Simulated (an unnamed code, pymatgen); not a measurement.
**An unknown phase: cell and symmetry from its lines**

A single-phase powder gives the lines below with neutrons of λ = 1.622 Å. Its formula is MgMn2Si2.

Simulated with pymatgen: kinematic powder neutron diffraction, constant wavelength, bound coherent scattering lengths of natural elements, Lorentz factor 1/(sin² θ cos θ), nuclear scattering alone; no thermal factor. In this Laue class inequivalent planes fall at the same angle; a line is named by one strong member, which may differ between radiations. Listed are all lines between 5° and 75°, the first 15.

```tsv
2θ (°)	d (Å)	I
15.062	6.1881	37.8
27.692	3.3888	9.8
30.391	3.0940	0.1
31.668	2.9723	100.0
41.579	2.2849	48.8
48.977	1.9565	5.5
51.537	1.8655	22.7
54.811	1.7620	18.5
57.192	1.6944	2.7
58.738	1.6537	0.2
59.504	1.6343	33.5
63.233	1.5470	12.5
66.146	1.4862	23.0
69.684	1.4195	0.1
70.378	1.4073	5.0
```

Q: What are the crystal system, the lattice parameters and the possible space groups?

A cell with hexagonal axes accounts for every line: 1/d² = 4(h² + hk + k²)/(3a²) + l²/c². Least squares over the listed lines gives 4/(3a²) = 0.087077 and 1/c² = 0.026115 Å⁻².

```
2θ (°)  1/d² obs  hkl  1/d² calc
15.062   0.02612  001    0.02611
27.692   0.08707  100    0.08708
30.391   0.10446  002    0.10446
31.668   0.11319  011    0.11319
41.579   0.19154  102    0.19154
48.977   0.26123  110    0.26123
51.537   0.28735  111    0.28735
54.811   0.32212  103    0.32211
57.192   0.34830  200    0.34831
58.738   0.36569  112    0.36569
59.504   0.37442  201    0.37442
63.233   0.41783  004    0.41784
66.146   0.45277  022    0.45277
69.684   0.49626  113    0.49626
70.378   0.50492  104    0.50491
```

Cell: a = 3.9131 Å, c = 6.1881 Å; volume 82.1 Å³.

In the true structure no condition holds for general hkl: the lattice is primitive. The space group sets no further condition on zones or rows. Absences alone leave P3, P-3, P312, P321, P3m1, P31m, P-31m, P-3m1, P6, P-6, P6/m, P622, P6mm, P-6m2, P-62m and P6/mmm; intensities must choose among them.

In the model, 1 formula unit of MgMn2Si2 fills the cell, 16.4 Å³ a site, density 3.85 g/cm³.

The pattern was computed from this structure, MgMn2Si2, P-3m1 (no. 164):

| site | atom | x | y | z |
| --- | --- | --- | --- | --- |
| 2d | Mn | 2/3 | 1/3 | 0.3563 |
| 2d | Si | 2/3 | 1/3 | 0.7371 |
| 1a | Mg | 0 | 0 | 0 |

The structure is made up (other elements in a known structure type) and was relaxed with DFT (PBE) in that symmetry; it need not be stable.

Measured cost of the runs behind these results (MgMn2Si2), all on 4 threads of Arm Neoverse V2, shared host:

| program | run | level | atoms | k-mesh | cutoff | wall time |
| --- | --- | --- | --- | --- | --- | --- |
| pymatgen | neutron powder pattern | – | – | – | – | 1.5 s |
| unnamed code | cell relaxation | PBE, spin-polarised | 5 | 8×8×4 | 420 eV | 22 s |

[Logs are printed without paths, hosts, clocks, repeated set-up lines and the standing remarks that a program may print on its own settings, such as how far it seeks lower states.]

[A formula made up here can match a known compound.]
